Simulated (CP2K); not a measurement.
Two runs for the N K edge of malononitrile. Run A: CP2K XAS_TDP, all-electron GAPW, PBEh(45%), aug-cc-pVDZ, TDA, no relativity. Run B differs in one setting.

First lines with a strength over 0.0015. A:

| atom | energy (eV) | states | strength, one atom |
| --- | --- | --- | --- |
| N1 (bonded to C), 2 alike | 395.62 | 1 | 0.0557 |
|  | 395.81 | 1 | 0.0554 |
|  | 400.35 | 2 | 0.0043 |
|  | 400.74 | 1 | 0.0016 |
|  | 401.81 | 1 | 0.0043 |

B:

| atom | energy (eV) | states | strength, one atom |
| --- | --- | --- | --- |
| N1 (bonded to C), 2 alike | 401.24 | 1 | 0.0549 |
|  | 401.43 | 1 | 0.0546 |
|  | 405.97 | 2 | 0.0043 |
|  | 406.36 | 1 | 0.0016 |
|  | 407.43 | 1 | 0.0042 |

Which was it: the functional, the basis, scalar relativity switched on, GW2X switched on?

GW2X switched on. GW2X shifts an atom's lines together and keeps their spacings. Against PBEh(45%) in aug-cc-pVDZ, the leading line moves by +5.62 eV, to 401.24 eV.

What the underlying runs cost (CP2K, core-level spectrum, PBEh(45%), all-electron, C3H2N2, 7 atoms, basis aug-cc-pVDZ): 2 runs, 11 to 12 s each, on 2 threads of Arm Neoverse V1, shared host.

[Hosts, paths, dates, database ids (printed as entryN), source tags and the programs' standing remarks are cut or masked in the printed files.]
